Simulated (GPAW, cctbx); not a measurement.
# How far are the atoms of Zn2W from free atoms?

Question: by how much does bonding change the X-ray structure factors of Zn2W, how firmly does DFT give the change, and what does a routine refinement make of it?

The start was made by putting kin elements into a known structure type; the compound need not exist, or be stable, in this form. All numbers below are calculated.

### 1. Relax the structure

The density hangs on the geometry, so cell and atoms are relaxed first, with the symmetry held. The cutoff is set higher than for the density because stress converges slowly with plane waves.

Settings: GPAW 26.7.0, PBE, 570 eV, 5×5×5 k-points, Fermi–Dirac width 0.1 eV, BFGS to 0.03 eV/Å.

```text
cell
1.0
     0.000000000    3.746500000    3.746500000
     3.746500000    0.000000000    3.746500000
     3.746500000    3.746500000    0.000000000
W Zn
2 4
Direct
0.750000000 0.750000000 0.750000000
0.500000000 0.500000000 0.500000000
0.125000000 0.625000000 0.125000000
0.125000000 0.125000000 0.625000000
0.625000000 0.125000000 0.125000000
0.125000000 0.125000000 0.125000000
```

```console
$ OMP_NUM_THREADS=1 mpirun -n 4 gpaw python run.py > gpaw.log
```

```text
BFGS:    0      -24.997489        2.679739
BFGS:    1      -25.295798        2.524281
BFGS:    2      -26.274113        1.804740
BFGS:    3      -26.885490        0.889782
BFGS:    4      -27.038897        0.214601
BFGS:    5      -27.047748        0.017925
cell  4.9108 4.9108 4.9108  60.00 60.00 60.00
volume 83.739 A^3, largest force 0.000 eV/A, largest stress 0.21 GPa
```

The cell moved far, while the k-mesh and basis were chosen for the start, so the final shape may be somewhat biased.

After 5 steps the volume has changed by -20.4 % and the energy by -2.050 eV; the largest stress left is 0.21 GPa. It took 85 s on 4 cores of Intel(R) Xeon(R) Platinum 8488C (Sapphire Rapids) (shared host), peak memory 0.91 GiB.

Relaxed structure: Fd-3m (no. 227, origin choice 1), a = 6.9449 Å, b = 6.9449 Å, c = 6.9449 Å, α = 90.00°, β = 90.00°, γ = 90.00°.

```
atom  mult.    x    y    z
  W1      8  1/4  3/4  3/4
 Zn1     16  3/8  1/8  7/8
```

### 2. Density and charge transfer

X-rays see the whole electron density, so the PAW density is rebuilt with its core regions. Subtracting spherical free atoms from the same code cancels the cores and leaves the deformation density Δρ, the part due to bonding.

Settings: PBE, 450 eV, 6×6×6 k-points, Fermi–Dirac width 0.1 eV; primitive cell of 6 atoms.

```console
$ OMP_NUM_THREADS=1 mpirun -n 4 gpaw python run.py > gpaw.log
```

```text
|iter:   1|       0s |  -28.368348 | +0.66 |       |
|iter:   2|       0s |  -28.023038 | -0.40 | -1.30 |
|iter:   3|       1s |  -27.050446 | -0.66 | -1.33 |
...
|iter:  13|       9s |  -26.972926c| -6.30 | -6.06c|
|iter:  14|      10s |  -26.972926c| -6.88 | -6.45c|
|iter:  15|      10s |  -26.972926c| -7.47c| -6.61c|
```

```text
grid (50, 50, 50)  electrons 268.000  moved by bonding 1.462 e
deformation density beyond 0.5 A of the nuclei: max 0.144, min -0.147 e/A^3
atom        x       y       z   Voronoi charge  moment
W 1    0.2500  0.2500  0.2500     -0.022       0.00
W 2    0.0000  0.0000  0.0000     -0.016       0.00
Zn3    0.6250  0.1250  0.6250      0.010       0.00
Zn4    0.6250  0.6250  0.1250      0.010       0.00
Zn5    0.1250  0.6250  0.6250      0.010       0.00
Zn6    0.6250  0.6250  0.6250      0.010       0.00
mean inner potential of superposed free atoms 27.395 V
total magnetic moment 0.000 muB
```

Deformation density in a plane through the shortest contact of the Zn atom at the origin, in 0.01 e/Å³ (clipped at ±99); x from -1.6 to 4.1 Å, y from 2.4 down to -2.4 Å:

```text
  7   8   7   5   4  -1  -8   .   .  -8  -1   4   5   7   8   7
  7   9   7   5   3  -2  -9   .   .  -9  -2   3   5   7   9   7
  6   6   6   5   4   1  -5  -9  -9  -5   1   4   5   6   6   6
  4   5   4   3   2   2   1  -1  -1   1   2   2   3   4   5   4
  2   4   2  -2  -5  -4   1   3   3   1  -4  -5  -2   2   4   2
 -2   2  -2  -8   .  -9  -5   2   2  -5  -9   .  -8  -2   2  -2
 -3   2  -3  -9   .   .  -7   1   1  -7   .   .  -9  -3   2  -3
 -1   3  -1  -8   .  -9  -6   1   1  -6  -9   .  -8  -1   3  -1
  2   3   2  -2  -5  -4   0   3   3   0  -4  -5  -2   2   3   2
  0  -1   0   2   2   3   4   5   5   4   3   2   2   0  -1   0
 -7 -10  -7  -2   3   4   5   6   6   5   4   3  -2  -7 -10  -7
  .   .   .  -6   2   4   6   8   8   6   4   2  -6   .   .   .
 -7   .  -8  -5   2   4   6   8   8   6   4   2  -5  -8   .  -7
```

Atoms in or within 0.15 Å of the plane: Zn (0.0, 0.0), Zn (2.5, 0.0), Zn (1.2, 2.1), Zn (-1.2, -2.1), Zn (3.7, -2.1) Å. Dots mark points within about 0.45 Å of a nucleus; large values next to them are atomic features.

Hardly any net charge crosses the Voronoi midplanes, which need not mean no transfer: free-atom tails already reach into the neighbours' cells. Along the shortest contact from the Zn atom at the map's origin, Zn–Zn at 2.46 Å, Δρ is +0.02 e/Å³ at the midpoint: little piles up between the atoms. At the midpoints of other shortest contacts it is +0.01 (W–Zn, 2.88 Å) and +0.09 (W–W, 3.01 Å) e/Å³. Point values carry grid noise of about 0.01 e/Å³. The run needed 15 iterations, 22 s.

### 3. From the density to structure factors

The Fourier components of Δρ, added to those of the free atoms, give the static X-ray structure factors; the Mott–Bethe relation turns them into the Fourier components V of the potential that fast electrons feel.

```text
static structure factors of the conventional cell: F in electrons, V (Mott-Bethe) in volts
   h  k  l      d  |F| table  |F| free   |F| DFT   change   |V| free  |V| DFT  change %
   1  1  1  4.0096   168.413   168.154   168.922    0.768     2.300    2.131     -7.3
   0  2  2  2.4554   497.839   497.272   496.162   -1.110     7.815    7.906      1.2
   1  3  1  2.0940   521.118   519.537   517.579   -1.959     8.344    8.462      1.4
   2  2  2  2.0048   360.126   358.054   356.870   -1.184     6.707    6.772      1.0
   0  4  0  1.7362   112.719   113.968   114.630    0.663     0.081    0.109     33.7
   1  3  3  1.5933   147.169   147.592   148.395    0.803     1.077    1.049     -2.6
   2  4  2  1.4176   416.983   416.338   416.835    0.497     4.831    4.817     -0.3
   3  3  3  1.3365   433.103   432.022   432.616    0.593     5.539    5.524     -0.3
   1  5  1  1.3365   433.103   432.022   431.908   -0.114     5.539    5.541      0.1
   0  4  4  1.2277   665.085   663.713   664.306    0.593     8.421    8.408     -0.1
   1  5  3  1.1739   136.674   136.968   137.074    0.106     0.785    0.783     -0.3
   2  4  4  1.1575     0.000     0.000     0.213    0.213     0.000    0.004        -
   0  6  2  1.0981   368.136   367.977   367.730   -0.247     3.696    3.700      0.1
   3  5  3  1.0591   377.605   377.238   377.361    0.122     4.319    4.317     -0.0
```

The largest X-ray change among the ordinary reflections is -1.96 e on 131, 0.4 % of |F|. For electrons V goes as (Z − F)/g², so a change of F counts against Z − F, which is small at low angle and wherever the atoms' terms cancel: |V| of 111 moves by -7.3 % (2.30 to 2.13 V) against +0.5 % in |F|. 244 vanishes for spherical atoms and reaches 0.21 e through aspherical density alone. The tabulated Hartree–Fock atoms differ from the free DFT atoms by up to 2.07 e, so the choice of reference atom matters too.

### 4. Convergence

Cutoff and k-mesh: one is changed at a time, to find what the result needs.

| run | ΔF 131 (e) | ΔF 222 (e) | ΔF 022 (e) | q(W) (e) | moved (e) | time |
| --- | --- | --- | --- | --- | --- | --- |
| 450 eV 6×6×6 | -1.959 | -1.184 | -1.110 | -0.019 | 1.462 | 22 s |
| 250 eV 6×6×6 | -2.055 | -1.213 | -1.142 | -0.011 | 1.528 | 16 s |
| 350 eV 6×6×6 | -2.006 | -1.149 | -1.113 | -0.022 | 1.437 | 21 s |
| 750 eV 6×6×6 | -1.991 | -1.125 | -1.110 | -0.023 | 1.414 | 39 s |
| 450 eV 2×2×2 | -1.940 | -0.992 | -1.386 | -0.009 | 1.444 | 13 s |
| 450 eV 3×3×3 | -1.930 | -1.261 | -1.080 | -0.024 | 1.487 | 17 s |

No other run stays within 0.04 e of the base. The largest error, 0.276 e, comes with 450 eV 2×2×2. Times are from shared hosts.

### 5. What a spherical-atom refinement makes of it

Routine crystallography fits spherical atoms. To see the bias, intensities are simulated from tabulated atoms plus the DFT change ΔF, so that bonding alone can misfit (3598 reflections of the full sphere, merged to the counts below, to 0.45 Å, 1.5 % proportional noise plus counting noise, assumed isotropic U as listed, Δρ smeared by the mean U) and refined with cctbx over different ranges.

```
                    range  data      R1  GooF  U W1 (true 0.0053)  U Zn1 (true 0.0075)  largest shift (Å)  Δρ max, min (e/Å³)
                 all data   118  0.0021  1.05              0.0053               0.0075             0.0000         0.30, -0.24
 low resolution, d > 0.84    24  0.0022  1.24              0.0054               0.0075             0.0000         0.11, -0.15
     high order, d < 0.75    85  0.0020  0.97              0.0053               0.0075             0.0000         0.22, -0.16
occupancies free, d > 0.7    36  0.0020  1.12              0.0054               0.0075             0.0000         0.12, -0.18
```

With all data GooF is 1.05, so at this noise the bonding hardly shows; the top residual peak, near noise level, lies 1.50 Å from W and 1.50 Å from W, between them. No U is off by more than 3 s.u. at low resolution. Symmetry fixes every coordinate, so the shifts are zero by construction. With W1 held at 1 and the scale free, the other occupancies refine to Zn1 0.998(0.001), within three s.u. of full. Reflections that vanish for spherical atoms get no phase and drop out of the difference map, which therefore understates the bond peaks.

### 6. Answer

Bonding moves 1.46 e in the primitive cell of Zn2W and changes the ordinary structure factors of the conventional cell in the table above by at most 1.96 e (131, 0.4 %), and among reflections above 2 % of the strongest by up to 0.6 % (040); it gives 244, zero for spherical atoms, 0.21 e. The shortest bond, Zn–Zn, has Δρ = +0.02 e/Å³ at its midpoint. No other run stays within 0.04 e of the base. The largest error, 0.276 e, comes with 450 eV 2×2×2. With all data GooF is 1.05, so at this noise the bonding hardly shows. Limits: static density, frozen cores, no spin–orbit coupling.

[Outputs are excerpts: Python notices, other lines and further rows are left out; steps that failed or that the build refused (PBEsol, TPSS) are not shown.]

[Logs are printed without paths, hosts, clocks, repeated set-up lines and the standing remarks that a program may print on its own settings, such as how far it seeks lower states.]
